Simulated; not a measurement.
# What ScBr3 (model cell, started as ReO3 type) distorts into, part 2 of 2

Wanted: the energy along a soft mode of ScBr3 (model cell, started as ReO3 type) and the structure at the end.

DFT PBE, scalar-relativistic, plane waves, PAW.

So far. Step 5 (Energy along the mode, all amplitudes (two of the runs …): The lowest of the steps tried is the last one, at 0.6 Å, 12.4 meV/atom below the parent; the bottom of the well need not coincide with a step. Step 7 (The new phase in its own primitive cell): The largest force component left is 0.10 meV/Å and the pressure is 0.002 GPa, within the tolerances set. The cell now holds 34.79 Å³/atom. The relaxed cell has a = 7.242, c = 5.307 Å (conventional setting).

The structure was built from a prototype and need not be the compound's stable phase.

## (8) Modes of the new phase, k-mesh 4×4×6

A relaxed structure may still be a saddle point, so its zone-centre modes are computed. The response to a homogeneous field gives the Born charges and the dielectric tensor, and its change with displacement the Raman tensors.

input.yaml

```yaml
crystal:
  lattice:
    - [7.2421210758, 0.0, 0.0]
    - [0.0, 7.2421210758, 0.0]
    - [0.0, 0.0, 5.3070436023]
  atoms:
    - { symbol: Sc, position: [0.5, 0.5, 0.0] }
    - { symbol: Sc, position: [0.0, 0.0, 0.0] }
    - { symbol: Br, position: [0.5, 0.5, 0.5] }
    - { symbol: Br, position: [0.0, 0.0, 0.5] }
    - { symbol: Br, position: [0.178842292, 0.321157708, 0.0] }
    - { symbol: Br, position: [0.821157708, 0.678842292, 0.0] }
    - { symbol: Br, position: [0.678842292, 0.178842292, 0.0] }
    - { symbol: Br, position: [0.321157708, 0.821157708, 0.0] }
kpoints:
  mp_grid: { grid: [4, 4, 6] }
hamiltonian:
  xc: pbe
scf:
  occupations: { method: fixed }
output:
  eigenvalues: true
phonons:
  method: dfpt
  dielectric: true
  rigid_motions: translations
  raman: true
```

The run is started by

```sh
> dft run input.yaml --threads 4 --pin off --max-ram 7168MiB --backend cpu --events-out ev --progress --plain --runs-dir out
```

The job ended after 8 min (4 threads of Arm Neoverse V2, shared host; peak memory 2.6 GiB; 31 min of CPU time).

Numbers from this step:

```yaml
sum_rule_residual_before_enforcement: 7.02e-5 eV/Å²
miss_of_the_charge_sum_rule: 0.01836 e
estimated_error_of_the_dielectric_tensor: 0.01779
estimated_error_of_the_born_charges: 0.02374 e
point_group: 4/mmm
highest_optical_mode_at_the_zone_centre_no_lo_to_term: 237.6 cm⁻¹
lowest_optical_zone_centre_mode: 43.14 cm⁻¹
mean_high_frequency_dielectric_constant: 4.497
largest_born_charge_third_of_the_trace: 4.897 e
mean_static_dielectric_constant: 36.04
top_of_the_zone_centre_spectrum_with_the_field: 282.5 cm⁻¹
```

Without the LO-TO term. Patterns of degenerate modes are one choice out of their space. Modes at Γ, with each element's share of the kinetic energy:

```
mode  frequency (cm⁻¹)  symmetry  Sc %  Br %
   1               0.0  acoustic    16    84
   2               0.0  acoustic    16    84
   3               0.0  acoustic    16    84
   4              43.1        Eu     3    97
   5              43.1        Eu     3    97
   6              50.6       B1u     0   100
   7              52.0       A2u    63    37
   8              55.3        Eu     8    92
   9              55.3        Eu     8    92
  10              58.8        Eg     0   100
  11              58.8        Eg     0   100
  12              61.6       A1u    74    26
  13              74.4        Eu    45    55
  14              74.4        Eu    45    55
  15              76.9       A1g     0   100
  16             104.9       B2g     0   100
  17             132.7       B1g     0   100
  18             143.4       A1u    26    74
  19             148.9       A2u    21    79
  20             150.7        Eu    31    69
  21             150.7        Eu    31    69
  22             189.6       A2g     0   100
  23             237.6        Eu    97     3
  24             237.6        Eu    97     3
```

Displacements in mode 4 (43.1 cm⁻¹), the largest set to 1:
```
Sc1  0.26  0.00  0.00
Sc2  0.18 -0.18  0.00
Br3 -0.33  1.00  0.00
Br4 -0.94 -0.48  0.00
Br5  0.36 -0.37  0.00
Br6  0.36 -0.37  0.00
Br7  0.15  0.16  0.00
Br8  0.15  0.16  0.00
```

Displacements in mode 9 (55.3 cm⁻¹), the largest set to 1:
```
Sc1 -0.27 -0.33  0.00
Sc2 -0.09 -0.42  0.00
Br3 -0.43  0.94  0.00
Br4  1.00  0.25  0.00
Br5 -0.07 -0.18  0.00
Br6 -0.07 -0.18  0.00
Br7 -0.11 -0.20  0.00
Br8 -0.11 -0.20  0.00
```

Optical modes at the zone centre, without and with the macroscopic field of the longitudinal modes; each column is sorted by frequency, so a row need not hold one and the same mode. Modes with and without the field, by row:

```
rank among optical modes  no field (cm⁻¹)  q along (1, 0, 0) (cm⁻¹)  q along (0, 0, 1) (cm⁻¹)
                       1             43.1                      43.1                      43.1
                       2             43.1                      44.4                      43.1
                       3             50.6                      50.6                      50.6
                       4               52                        52                      55.3
                       5             55.3                      55.3                      55.3
                       6             55.3                      57.2                      58.8
                       7             58.8                      58.8                      58.8
                       8             58.8                      58.8                      61.6
                       9             61.6                      61.6                      74.4
                      10             74.4                      74.4                      74.4
                      11             74.4                      76.9                      76.9
                      12             76.9                      95.7                      94.9
                      13            104.9                     104.9                     104.9
                      14            132.7                     132.7                     132.7
                      15            143.4                     143.4                     143.4
                      16            148.9                     148.9                     150.7
                      17            150.7                     150.7                     150.7
                      18            150.7                     189.6                     189.6
                      19            189.6                     234.5                     237.6
                      20            237.6                     237.6                     237.6
                      21            237.6                     273.7                     282.5
```

Born charge (rows field, columns displacement) (e), principal values of the symmetric part by kind of site:

```
atom  atoms with these values    low  middle   high   mean
 Sc1                        2   4.76    4.76   5.17   4.90
 Br3                        2  -4.12   -0.46  -0.46  -1.68
 Br5                        4  -3.71   -0.59  -0.52  -1.61
```

In full for Br3:

```
-0.46  0.08  0.00
-0.08 -0.46  0.00
 0.00  0.00 -4.12
```

High-frequency dielectric tensor:

```
4.50 0.00 0.00
0.00 4.50 0.00
0.00 0.00 4.50
```

Static dielectric tensor (ions relaxed, fixed cell):

```
27.12  0.00  0.00
 0.00 27.12  0.00
 0.00  0.00 53.90
```

Transverse modes. Lines of the infrared spectrum (strongest = 100):

```
position (cm⁻¹)  relative intensity
             43                 2.3
             51                 0.0
             52                  32
             55                 4.3
             59                 0.0
             62                 0.0
             74                  32
             77                 0.0
            105                 0.0
            133                 0.0
            143                 0.0
            149                  50
            151                 100
            190                 0.0
            238                 1.9
```

Activity x (w_L - w)^4 (n + 1)/w, 532 nm, 300 K; the tensors are static ones, while 532 nm light lies above the computed direct gap, where resonance would change the heights; modes without the macroscopic field alone. Lines of the Raman spectrum (strongest = 100):

```
position (cm⁻¹)  relative intensity
             43                 0.0
             51                 0.0
             52                 0.0
             55                 0.0
             59                 1.4
             62                 0.0
             74                 0.0
             77                 100
            105                  90
            133                  18
            143                 0.0
            149                 0.0
            151                 0.0
            190                 0.0
            238                 0.0
```

Before it was imposed, the acoustic sum rule was missed by 7.0e-5 eV/Å² and the charge sum rule by 0.018 e. Small misses are needed for a sound result but don't prove that mesh and cutoff are converged. The lowest optical mode is real, 43.1 cm⁻¹.

## (9) Summary of results

```json
{"unstable mode of the parent": "q = (0, -0.5, -0.5), 33i cm⁻¹", "depth at the lowest point sampled": "12.4 meV/atom", "largest atomic shift at that point": "0.6 Å", "space group reached (within 0.01 Å)": "P4/mbm", "energy gained over the parent (first relaxation, on the mesh of the frozen mode)": "27.7 meV/atom", "volume per atom, phase reached": "34.8 Å³", "gap on the k-mesh, phase reached": "1.97 eV", "lowest optical zone-centre mode, phase reached": "43.1 cm⁻¹", "highest optical mode at the zone centre (no LO-TO term), phase reached": "238 cm⁻¹"}
```

In words: Along this mode the structure falls into P4/mbm, 27.7 meV/atom below the parent. At the parent's cell the well is 12.42 meV/atom deep on the steps tried, with its lowest point at a shift of 0.6 Å. That is the last step tried, so the steps alone don't bracket the bottom of the well. Relaxing atoms and cell changes the gain by +15.30 meV/atom against the lowest step (energies at zero smearing). The new phase has no imaginary mode at the zone centre of its cell; other wavevectors were not checked. Of the 4 patterns followed to their end from this parent, this one ends 41.2 meV/atom above the lowest, R-3c. Another end point lies within 1 meV/atom; how such a difference moves with mesh and cutoff was not tested. Each path keeps the symmetry of its pattern, so a lower phase may lie along a pattern not tried. The starting cell was built on a prototype and not taken from a measurement, so the phase need not exist.

[Logs are printed without paths, hosts, clocks, repeated set-up lines and the standing remarks that a program may print on its own settings, such as how far it seeks lower states.]

[Hosts, paths, dates, database ids (printed as entryN), source tags and the programs' standing remarks are cut or masked in the printed files.]
